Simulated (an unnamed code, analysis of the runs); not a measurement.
# Scatterers in a linear Bi chain, part 3 of 3

Wanted: T(E), conductance and thermopower of the chain with each of a few defects.

unnamed code; DFT PBE, plane waves, PAW; relaxation of a chain's period (the session's first sound run).

So far, conductance of the junction (G₀): step 5 (transmission between the leads, 13 atoms, spin collinear, start atoms) 0.00325; step 8 (transmission between the leads, 12 atoms, spin collinear, start atoms) 0.712; step 10 (transmission between the leads, 12 atoms, spin none, start network) 3.00.

## Step 12: The same system on other settings: output.transmission.temperature = 200.0

This step: DFT PBE, plane waves, PAW; transmission of a junction in a chain; changed: output.transmission.temperature = 200.0 (unnamed code).

System of this step: linear Bi chain, N placed at the side, bridge site. The cell holds 13 atoms: 12 Bi and 1 N. Cell: a = 7.500 Å, b = 7.500 Å, c = 34.261 Å, α = 90.0°, β = 90.0°, γ = 90.0°. Regions: held atoms, 7 atoms (7 Bi); free atoms, 6 atoms (5 Bi and 1 N). Vacuum lies along a and b. The structure's axis is c.

The atoms of the transmission run (N placed at the side, bridge site) are kept and the input is varied, to see whether the result depends on it. The ELF is not written this time.

input.yaml reads:

```yaml
crystal:
  lattice:
    - [7.5, 0.0, 0.0]
    - [0.0, 7.5, 0.0]
    - [0.0, 0.0, 34.2608875108]
  atoms:
    - { symbol: Bi, position: [0.5, 0.5, 0.0] }
    - { symbol: Bi, position: [0.5, 0.5, 0.0833333345] }
    - { symbol: Bi, position: [0.5, 0.5, 0.166666669] }
    - { symbol: Bi, position: [0.5, 0.5, 0.2500000036] }
    - { symbol: Bi, position: [0.5, 0.6749517333, 0.3286104015] }
    - { symbol: Bi, position: [0.5, 0.2737712, 0.3323519274] }
    - { symbol: Bi, position: [0.5, 0.1648729333, 0.4163348949] }
    - { symbol: Bi, position: [0.5, 0.6123434667, 0.4826090391] }
    - { symbol: Bi, position: [0.5, 0.3258269333, 0.6804255433] }
    - { symbol: Bi, position: [0.5, 0.5, 0.7500000107] }
    - { symbol: Bi, position: [0.5, 0.5, 0.8333333452] }
    - { symbol: Bi, position: [0.5, 0.5, 0.9166666798] }
    - { symbol: "N", position: [0.5, 0.3962333333, 0.4492756644], spin: 0.3 }
magnetization:
  spin_polarized: true
kpoints:
  mp_grid: { grid: [1, 1, 4] }
scf:
  occupations: { method: fermi_dirac, width: 0.05 }
hamiltonian:
  xc: pbe
output:
  transmission:
    e_range: [-2, 2]
    de: 0.035
    kmesh: [1, 1]
    reduced_basis: true
    leads: [[11, 0]]
    temperature: 200.0
  dos: { projected: true, e_range: [-4, 3] }
  write_potential: true
  write_density: true
  volumetric_format: npy
```

On the command line:

```
$ dft run input.yaml --threads 4 --pin off --max-ram 8192MiB --backend cpu --events-out ev --progress --plain --runs-dir out
```

Run time: 15 min. Hardware: 4 threads of Arm Neoverse V1, shared host; peak memory 4.9 GiB.

Numbers from this step:

```
energy at zero smearing                                       : -149128.3637 eV
total moment                                                  : -0.7329 μB
absolute moment                                               : 1.333 μB
transmission at the energy nearest the Fermi level, spin up   : 0.002512
transmission at the energy nearest the Fermi level, spin down : 0.003889
step of the lead's Hamiltonian                                : 106.7 meV
```

Table of transmission by energy, zero at the Fermi level:

```tsv
energy (eV)	spin up	spin down
-2.00	8.0e-6	1.9e-5
-1.90	3.1e-5	1.4e-4
-1.79	3.1e-4	1.8e-4
-1.69	1.2e-6	8.1e-6
-1.58	8.1e-5	4.2e-4
-1.48	2.4e-4	3.5e-4
-1.37	3.4e-4	3.5e-4
-1.23	3.3e-4	3.8e-4
-1.12	3.1e-4	4.3e-4
-1.02	3.0e-4	5.0e-4
-0.92	3.1e-4	6.1e-4
-0.81	3.3e-4	7.6e-4
-0.70	3.7e-4	9.6e-4
-0.60	4.5e-4	0.00124
-0.49	5.7e-4	0.00159
-0.39	7.6e-4	0.00201
-0.28	0.00103	0.00245
-0.18	0.00141	0.00293
-0.07	0.00198	0.00348
-0.01	0.00251	0.00389
0.07	0.00316	0.00433
0.17	0.00427	0.00497
0.24	0.00469	0.00441
0.28	8.9e-5	0.00516
0.38	0.00793	0.00618
0.41	0.0115	0.00579
0.48	0.00785	0.00564
0.59	0.00779	0.00561
0.69	0.00753	0.00562
0.80	0.00732	0.00574
0.91	0.00739	0.00607
1.01	0.00837	0.00812
1.11	0.00892	0.00762
1.22	0.0102	0.00890
1.36	0.0133	0.0117
1.47	0.0165	0.0147
1.57	0.0202	0.0187
1.68	0.0242	0.0237
1.78	0.0282	0.0290
1.89	0.0321	0.0316
1.99	0.0332	0.0455
```

Table of open channels of the lead by energy, zero at the Fermi level:

```tsv
energy (eV)	spin up	spin down
-2.000	1	1
-1.895	1	1
-1.790	1	1
-1.685	1	1
-1.615	1	1
-1.510	2	3
-1.405	3	3
-1.300	3	3
-1.195	3	3
-1.090	3	3
-0.985	3	3
-0.915	3	3
-0.810	3	3
-0.705	3	3
-0.600	3	3
-0.495	3	3
-0.390	3	3
-0.285	3	3
-0.215	3	3
-0.110	3	3
-0.005	3	3
0.100	3	3
0.205	3	1
0.310	3	3
0.415	3	3
0.485	3	3
0.590	3	3
0.695	3	3
0.800	3	3
0.905	3	3
1.010	3	3
1.115	3	3
1.185	3	3
1.290	3	3
1.395	3	3
1.500	3	3
1.605	3	3
1.710	3	3
1.815	3	3
1.885	3	1
```

It took 15 min against 14 min for the run it varies; the program gives no conductance for this window, step and temperature, so that result is lost.

The total moment, absolute moment, transmission at the energy nearest the Fermi level, spin up and transmission at the energy nearest the Fermi level, spin down stay within 0.2 % plus 0.001 of the run it varies.

## Step 13: Outcome

```json
{
 "conductance of the perfect wire": "3.00 G₀",
 "conductance, N placed at the side, bridge site": "0.00325 G₀",
 "thermopower, N placed at the side, bridge site": "-16.1 μV/K",
 "spin polarisation of T at the Fermi level, N placed at the side, bridge site": "-21.1 %",
 "conductance, two Bi replaced by Ir, 2 periods apart": "0.712 G₀",
 "thermopower, two Bi replaced by Ir, 2 periods apart": "5.33 μV/K",
 "conductance, one atom moved sideways, not relaxed": "3.00 G₀",
 "thermopower, one atom moved sideways, not relaxed": "0.00291 μV/K"
}
```

What this shows: The lowest conductance comes with N placed at the side, bridge site (0.00325 G₀) and the highest with one atom moved sideways, not relaxed (3.00 G₀). With two Bi replaced by Ir, 2 periods apart, 24 % of the conductance of that run's own lead (3.00 G₀) is left, so it blocks most of the current. With one atom moved sideways, not relaxed, 100 % of the conductance of that run's own lead (3.00 G₀) is left, so it scatters little at the Fermi level. Transport is coherent and elastic here: the atoms are frozen, so scattering by vibrations plays no part. With N placed at the side, bridge site the wire is cut, so that conductance is tunnelling through vacuum and no measure of the defect's scattering. The free region is short: held atoms still bear up to 0.8 eV/Å after a relaxation, and in that cell it isn't centred on the defect. Spin-orbit coupling is left out, which matters for the bands of heavy atoms. No search over magnetic orders was made; another may lie lower. In 3 runs the program finds the step of the lead's Hamiltonian too large, so longer leads may change the transmission. The box is narrow for bonds this long, so the chain feels its sideways images. One term of the program's error estimate for a conductance, of a junction or of the perfect wire, reaches 40 % in this session. The program marked the mesh across the current as unconverged: one point across may be too few, as where atoms come near their images or a face has no vacuum. The lead's cell of one atom keeps the chain straight and evenly spaced; a zigzag or dimerised form may lie lower. A relaxation stopped at its step or time limit before it met its force limit, and the later steps went on from its last geometry, which is not a minimum.

[Logs are printed without paths, hosts, clocks, repeated set-up lines and the standing remarks that a program may print on its own settings, such as how far it seeks lower states.]

[Hosts, paths, dates, database ids (printed as entryN), source tags and the programs' standing remarks are cut or masked in the printed files.]
